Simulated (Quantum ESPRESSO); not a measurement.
# Carriers in AlGa3Sb4 (ordered alloy, x = 0.75, cubic ordering, run in its primitive cell, cell built by hand), part 3 of 7

Wanted: the gap, valleys, effective masses and constant-relaxation-time transport of AlGa3Sb4 (ordered alloy, x = 0.75, cubic ordering, run in its primitive cell, cell built by hand).

Quantum ESPRESSO 7.5; DFT PBEsol, scalar-relativistic, plane waves, GBRV ultrasoft pseudopotentials.

So far, gap on the ground-state mesh (eV): step 2 (a first look on a coarse mesh) 0.345; step 3 (relaxation) 0.324. The relaxed cell has a = 6.110 Å (conventional setting).

The structure was built from a prototype and need not be the compound's stable phase.

## 4. Ground state

The self-consistent density of the unstrained cell, on which its band runs build.

Input file scf.in:

```
 &control
    calculation='scf',
    prefix='x',
    outdir='./tmp',
    pseudo_dir='./pseudo',
    tprnfor=.true.,
    tstress=.true.,
 /
 &system
    ibrav=0,
    nat=8,
    ntyp=3,
    ecutwfc=45.0,
    ecutrho=270.0,
    occupations='fixed',
    nbnd=62,
 /
 &electrons
    conv_thr=1.0d-12,
    mixing_beta=0.7,
    electron_maxstep=100,
 /
ATOMIC_SPECIES
 Ga     69.7230  Ga.upf
 Al     26.9815  Al.upf
 Sb    121.7600  Sb.upf
CELL_PARAMETERS angstrom
     6.109688207    0.000000000    0.000000000
     0.000000000    6.109688207    0.000000000
     0.000000000    0.000000000    6.109688207
ATOMIC_POSITIONS crystal
 Ga     0.000000000   0.000000000   0.500000000
 Ga     0.000000000   0.500000000   0.000000000
 Ga     0.500000000   0.000000000   0.000000000
 Al     0.500000000   0.500000000   0.500000000
 Sb     0.249330668   0.249330668   0.750669332
 Sb     0.249330668   0.750669332   0.249330668
 Sb     0.750669332   0.249330668   0.249330668
 Sb     0.750669332   0.750669332   0.750669332
K_POINTS automatic
 6 6 6 0 0 0
```

On the command line:

```bash
$ OMP_NUM_THREADS=1 mpirun -n 4 pw.x -nk 4 -in scf.in > scf.out
```

The log of the run:

```text
[banner, memory and clock lines left out]
Program PWSCF v.7.5

     Message from routine setup:
     using ibrav=0 with symmetry is DISCOURAGED, use correct ibrav instead

     G-vector sticks info

     bravais-lattice index     =            0
     lattice parameter (alat)  =      11.5456  a.u.
     unit-cell volume          =    1539.0536 (a.u.)^3
     number of atoms/cell      =            8
     number of atomic types    =            3
     number of electrons       =       120.00
     number of Kohn-Sham states=           62
     kinetic-energy cutoff     =      45.0000  Ry
     charge density cutoff     =     270.0000  Ry
     scf convergence threshold =      1.0E-12
     mixing beta               =       0.7000
     number of iterations used =            8  plain     mixing
     Exchange-correlation= SLA  PW   PSX  PSC
                           (   1   4  10   8   0   0   0)

     celldm(1)=  11.545637  celldm(2)=   0.000000  celldm(3)=   0.000000
     celldm(4)=   0.000000  celldm(5)=   0.000000  celldm(6)=   0.000000

     crystal axes: (cart. coord. in units of alat)
               a(1) = (   1.000000   0.000000   0.000000 )
               a(2) = (   0.000000   1.000000   0.000000 )
               a(3) = (   0.000000   0.000000   1.000000 )

     reciprocal axes: (cart. coord. in units 2 pi/alat)
               b(1) = (  1.000000  0.000000  0.000000 )
               b(2) = (  0.000000  1.000000  0.000000 )
               b(3) = (  0.000000  0.000000  1.000000 )

     PseudoPot. # 1 for Ga read from file:
     ./pseudo/Ga.upf
     Pseudo is Ultrasoft + core correction, Zval = 19.0
     Using radial grid of  871 points,  6 beta functions with:
                l(1) =   0
                l(2) =   0
                l(3) =   1
                l(4) =   1
                l(5) =   2
                l(6) =   2
     Q(r) pseudized with  8 coefficients,  rinner =    1.250   1.250   1.250
                                                       1.250   1.250

     PseudoPot. # 2 for Al read from file:
     ./pseudo/Al.upf
     Pseudo is Ultrasoft + core correction, Zval =  3.0
     Using radial grid of  893 points,  3 beta functions with:
                l(1) =   0
                l(2) =   1
                l(3) =   2
     Q(r) pseudized with  8 coefficients,  rinner =    0.900   0.900   0.900
                                                       0.900   0.900

     PseudoPot. # 3 for Sb read from file:
     ./pseudo/Sb.upf
     Pseudo is Ultrasoft + core correction, Zval = 15.0
     Using radial grid of  891 points,  6 beta functions with:
                l(1) =   0
                l(2) =   0
                l(3) =   1
                l(4) =   1
                l(5) =   2
                l(6) =   2
     Q(r) pseudized with  8 coefficients,  rinner =    1.350   1.350   1.350
                                                       1.350   1.350

     atomic species   valence    mass     pseudopotential
     Ga               19.00    69.72300     Ga( 1.00)
     Al                3.00    26.98150     Al( 1.00)
     Sb               15.00   121.76000     Sb( 1.00)

     24 Sym. Ops. (no inversion) found

   Cartesian axes

     site n.     atom                  positions (alat units)
         1        Ga     tau(   1) = (   0.0000000   0.0000000   0.5000000  )
         2        Ga     tau(   2) = (   0.0000000   0.5000000   0.0000000  )
         3        Ga     tau(   3) = (   0.5000000   0.0000000   0.0000000  )
         4        Al     tau(   4) = (   0.5000000   0.5000000   0.5000000  )
         5        Sb     tau(   5) = (   0.2493307   0.2493307   0.7506693  )
         6        Sb     tau(   6) = (   0.2493307   0.7506693   0.2493307  )
         7        Sb     tau(   7) = (   0.7506693   0.2493307   0.2493307  )
         8        Sb     tau(   8) = (   0.7506693   0.7506693   0.7506693  )

     number of k points=    20
                       cart. coord. in units 2pi/alat
        k(    1) = (   0.0000000   0.0000000   0.0000000), wk =   0.0092593
        k(    2) = (   0.0000000   0.0000000   0.1666667), wk =   0.0555556
        k(    3) = (   0.0000000   0.0000000   0.3333333), wk =   0.0555556
        k(    4) = (   0.0000000   0.0000000  -0.5000000), wk =   0.0277778
        k(    5) = (   0.0000000   0.1666667   0.1666667), wk =   0.1111111
        k(    6) = (   0.0000000   0.1666667   0.3333333), wk =   0.2222222
        k(    7) = (   0.0000000   0.1666667  -0.5000000), wk =   0.1111111
        k(    8) = (   0.0000000   0.3333333   0.3333333), wk =   0.1111111
        k(    9) = (   0.0000000   0.3333333  -0.5000000), wk =   0.1111111
        k(   10) = (   0.0000000  -0.5000000  -0.5000000), wk =   0.0277778
        k(   11) = (   0.1666667   0.1666667   0.1666667), wk =   0.0740741
        k(   12) = (   0.1666667   0.1666667   0.3333333), wk =   0.2222222
        k(   13) = (   0.1666667   0.1666667  -0.5000000), wk =   0.1111111
        k(   14) = (   0.1666667   0.3333333   0.3333333), wk =   0.2222222
        k(   15) = (   0.1666667   0.3333333  -0.5000000), wk =   0.2222222
        k(   16) = (   0.1666667  -0.5000000  -0.5000000), wk =   0.0555556
        k(   17) = (   0.3333333   0.3333333   0.3333333), wk =   0.0740741
        k(   18) = (   0.3333333   0.3333333  -0.5000000), wk =   0.1111111
        k(   19) = (   0.3333333  -0.5000000  -0.5000000), wk =   0.0555556
        k(   20) = (  -0.5000000  -0.5000000  -0.5000000), wk =   0.0092593

     Dense  grid:   115313 G-vectors     FFT dimensions: (  64,  64,  64)

     Smooth grid:    62669 G-vectors     FFT dimensions: (  50,  50,  50)

     Check: negative core charge=   -0.000004

     Initial potential from superposition of free atoms

     starting charge     112.9976, renormalised to     120.0000
     Starting wfcs are   76 randomized atomic wfcs

     per-process dynamical memory:   131.8 Mb

     Self-consistent Calculation

     iteration #  1     ecut=    45.00 Ry     beta= 0.70
     Davidson diagonalization with overlap
     ethr =  1.00E-02,  avg # of iterations =  5.2

     total energy              =   -1879.43028422 Ry
     estimated scf accuracy    <     141.71934937 Ry

     iteration #  2     ecut=    45.00 Ry     beta= 0.70
     Davidson diagonalization with overlap
     ethr =  1.00E-02,  avg # of iterations =  4.0

     total energy              =   -1987.22491421 Ry
     estimated scf accuracy    <     199.34972731 Ry

     iteration #  3     ecut=    45.00 Ry     beta= 0.70
     Davidson diagonalization with overlap
     ethr =  1.00E-02,  avg # of iterations =  5.2

     total energy              =   -1992.83852015 Ry
[...]
iteration # 12     ecut=    45.00 Ry     beta= 0.70
     Davidson diagonalization with overlap
     ethr =  3.25E-08,  avg # of iterations =  2.0

     total energy              =   -1990.11746316 Ry
     estimated scf accuracy    <       0.00000050 Ry

     iteration # 13     ecut=    45.00 Ry     beta= 0.70
     Davidson diagonalization with overlap
     ethr =  4.16E-10,  avg # of iterations =  4.3

     total energy              =   -1990.11746330 Ry
     estimated scf accuracy    <       0.00000019 Ry

     iteration # 14     ecut=    45.00 Ry     beta= 0.70
     Davidson diagonalization with overlap
     ethr =  1.58E-10,  avg # of iterations =  3.0

     total energy              =   -1990.11746335 Ry
     estimated scf accuracy    <          6.8E-09 Ry

     iteration # 15     ecut=    45.00 Ry     beta= 0.70
     Davidson diagonalization with overlap
     ethr =  5.69E-12,  avg # of iterations =  4.2

     total energy              =   -1990.11746335 Ry
     estimated scf accuracy    <          1.3E-09 Ry

     iteration # 16     ecut=    45.00 Ry     beta= 0.70
     Davidson diagonalization with overlap
     ethr =  1.11E-12,  avg # of iterations =  3.2

     total energy              =   -1990.11746335 Ry
     estimated scf accuracy    <          2.7E-11 Ry

     iteration # 17     ecut=    45.00 Ry     beta= 0.70
     Davidson diagonalization with overlap
     ethr =  1.00E-13,  avg # of iterations =  3.0

     total energy              =   -1990.11746335 Ry
     estimated scf accuracy    <          6.6E-11 Ry

     iteration # 18     ecut=    45.00 Ry     beta= 0.70
     Davidson diagonalization with overlap
     ethr =  1.00E-13,  avg # of iterations =  2.1

     End of self-consistent calculation

          k = 0.0000 0.0000 0.0000 (  7809 PWs)   bands (ev):

   -86.6089 -86.6089 -86.6089 -86.6085 -86.6085 -86.6085 -86.6077 -86.6077
   -86.6077 -20.8876 -20.8876 -20.8831 -20.8831 -20.8831 -20.8786 -20.8786
   -20.8786 -20.8709 -20.8632 -20.8632 -20.8632 -20.8563 -20.8563 -20.8563
   -20.8551 -20.8551 -20.8517 -20.8517 -20.8517  -7.2113  -7.2113  -7.2113
    -7.1690  -7.1690  -7.1690  -7.1515  -7.1515  -7.1515  -7.1398  -7.1355
    -7.1355  -7.1253  -7.1253  -7.1249  -3.6615  -1.2939  -1.2939  -1.2939
     0.9455   0.9455   1.6900   5.2030   5.2030   5.2030   5.2073   5.2073
     5.2073   7.7061   7.7061   7.7061   8.0300   8.5232

          k = 0.0000 0.0000 0.1667 (  7881 PWs)   bands (ev):

   -86.6090 -86.6090 -86.6089 -86.6088 -86.6088 -86.6088 -86.6079 -86.6079
   -86.6079 -20.8873 -20.8871 -20.8834 -20.8829 -20.8829 -20.8792 -20.8788
   -20.8788 -20.8704 -20.8637 -20.8633 -20.8633 -20.8563 -20.8561 -20.8561
   -20.8553 -20.8550 -20.8519 -20.8519 -20.8519  -7.2101  -7.2101  -7.2098
    -7.1713  -7.1687  -7.1687  -7.1534  -7.1534  -7.1519  -7.1389  -7.1352
    -7.1346  -7.1260  -7.1255  -7.1252  -3.5678  -1.6287  -1.2836  -1.2836
     0.9793   1.2282   1.9056   4.9517   4.9752   5.0357   5.0357   5.3082
     5.3082   6.5186   7.3723   7.3723   8.5450   9.0395

          k = 0.0000 0.0000 0.3333 (  7856 PWs)   bands (ev):

   -86.6089 -86.6089 -86.6089 -86.6089 -86.6088 -86.6086 -86.6078 -86.6078
   -86.6077 -20.8864 -20.8854 -20.8842 -20.8822 -20.8822 -20.8807 -20.8794
[...]
5.6104   5.6104   6.7234   6.7234   8.6804   9.4660

          k = 0.0000 0.0000-0.5000 (  7856 PWs)   bands (ev):

[...]
6.0570   6.0570   6.1369   6.1369   8.9200   9.1129

          k = 0.0000 0.1667 0.1667 (  7841 PWs)   bands (ev):

[...]
5.3774   5.7922   7.0210   7.5954   8.8741   9.0126

          k = 0.0000 0.1667 0.3333 (  7840 PWs)   bands (ev):

[...]
5.3395   5.6443   6.3618   7.0599   9.1925   9.5353

          k = 0.0000 0.1667-0.5000 (  7852 PWs)   bands (ev):

[...]
5.7112   5.7789   6.2689   6.3144   9.4359   9.6393

          k = 0.0000 0.3333 0.3333 (  7842 PWs)   bands (ev):

[...]
5.7580   5.7764   5.8594   7.1956   9.3420   9.7079

          k = 0.0000 0.3333-0.5000 (  7832 PWs)   bands (ev):

[...]
5.9258   5.9300   6.5764   6.6058   9.9187  10.0045

          k = 0.0000-0.5000-0.5000 (  7836 PWs)   bands (ev):

[...]
6.5177   6.5385   6.5385   6.5574   9.6453   9.7584

          k = 0.1667 0.1667 0.1667 (  7847 PWs)   bands (ev):

[...]
5.4722   5.4779   7.3300   7.3300   8.8444   8.9311

          k = 0.1667 0.1667 0.3333 (  7854 PWs)   bands (ev):

[...]
5.4742   5.7582   6.7749   6.8201   9.1963   9.3726

          k = 0.1667 0.1667-0.5000 (  7866 PWs)   bands (ev):

[...]
5.9110   5.9296   6.1735   6.2451   9.4783   9.6696

          k = 0.1667 0.3333 0.3333 (  7850 PWs)   bands (ev):

[...]
5.8866   5.9353   6.2132   7.0893   9.1215   9.4048

          k = 0.1667 0.3333-0.5000 (  7830 PWs)   bands (ev):

[...]
6.0106   6.0168   6.5329   6.5628   9.5278   9.6924

          k = 0.1667-0.5000-0.5000 (  7840 PWs)   bands (ev):

[...]
6.5371   6.5549   6.5549   6.5771   9.4407   9.5260

          k = 0.3333 0.3333 0.3333 (  7826 PWs)   bands (ev):

[...]
6.1387   6.1666   6.8124   6.8124   8.4593   9.3665

          k = 0.3333 0.3333-0.5000 (  7852 PWs)   bands (ev):

[...]
6.2754   6.2907   6.4421   6.4875   8.8312   9.0371

          k = 0.3333-0.5000-0.5000 (  7864 PWs)   bands (ev):

[...]
1.5538   1.5538   1.5585   2.1418   5.9309   5.9513   5.9513   6.0406
     6.5768   6.5890   6.5890   6.6185   8.7296   8.7596

          k =-0.5000-0.5000-0.5000 (  7784 PWs)   bands (ev):

   -86.6087 -86.6087 -86.6087 -86.6086 -86.6086 -86.6086 -86.6078 -86.6076
   -86.6076 -20.8834 -20.8834 -20.8834 -20.8830 -20.8830 -20.8830 -20.8804
   -20.8804 -20.8671 -20.8651 -20.8651 -20.8651 -20.8553 -20.8553 -20.8543
   -20.8543 -20.8543 -20.8528 -20.8528 -20.8528  -7.2081  -7.1942  -7.1942
    -7.1942  -7.1670  -7.1670  -7.1670  -7.1644  -7.1644  -7.1291  -7.1291
    -7.1291  -7.1279  -7.1279  -7.1279  -2.1261  -2.1261  -2.1261  -1.8926
     1.3872   1.3872   1.3872   1.9608   6.5911   6.5911   6.5911   6.5971
     6.5971   6.6402   6.6402   6.6402   8.1116   8.1116

     highest occupied, lowest unoccupied level (ev):     7.7061    8.0300

!    total energy              =   -1990.11746335 Ry
     estimated scf accuracy    <          1.9E-13 Ry

     The total energy is the sum of the following terms:
     one-electron contribution =   -1675.06250379 Ry
     hartree contribution      =     883.99478238 Ry
     xc contribution           =    -322.52593415 Ry
     ewald contribution        =    -876.52380780 Ry

     convergence has been achieved in  18 iterations

     Forces acting on atoms (cartesian axes, Ry/au):

     atom    1 type  1   force =     0.00000000    0.00000000    0.00000000
     atom    2 type  1   force =     0.00000000    0.00000000    0.00000000
     atom    3 type  1   force =     0.00000000    0.00000000    0.00000000
     atom    4 type  2   force =     0.00000000    0.00000000    0.00000000
     atom    5 type  3   force =    -0.00001255   -0.00001255    0.00001255
     atom    6 type  3   force =    -0.00001255    0.00001255   -0.00001255
     atom    7 type  3   force =     0.00001255   -0.00001255   -0.00001255
     atom    8 type  3   force =     0.00001255    0.00001255    0.00001255

     Total force =     0.000043     Total SCF correction =     0.000002

     Computing stress (Cartesian axis) and pressure

          total   stress  (Ry/bohr**3)                   (kbar)     P=       -0.04
  -0.00000028   0.00000000   0.00000000           -0.04        0.00        0.00
   0.00000000  -0.00000028   0.00000000            0.00       -0.04        0.00
   0.00000000   0.00000000  -0.00000028            0.00        0.00       -0.04

     XML data file, charge density, pseudopotentials, collected wavefunctions
```

Run time: 82 s. Hardware: 4 MPI ranks of Intel Xeon Platinum 8488C (Sapphire Rapids), shared host; peak memory 0.28 GiB; 5.5 min of CPU time.

At this level the gap is 0.32 eV on the k-mesh of the self-consistent run, which can miss the band edges.

(Continued in part 4 of 7.)

[Launcher and loader lines and one remark on files are left out of these logs.]

[Logs are printed without paths, hosts, clocks, repeated set-up lines and the standing remarks that a program may print on its own settings, such as how far it seeks lower states.]

[Hosts, paths, dates, database ids (printed as entryN), source tags and the programs' standing remarks are cut or masked in the printed files.]
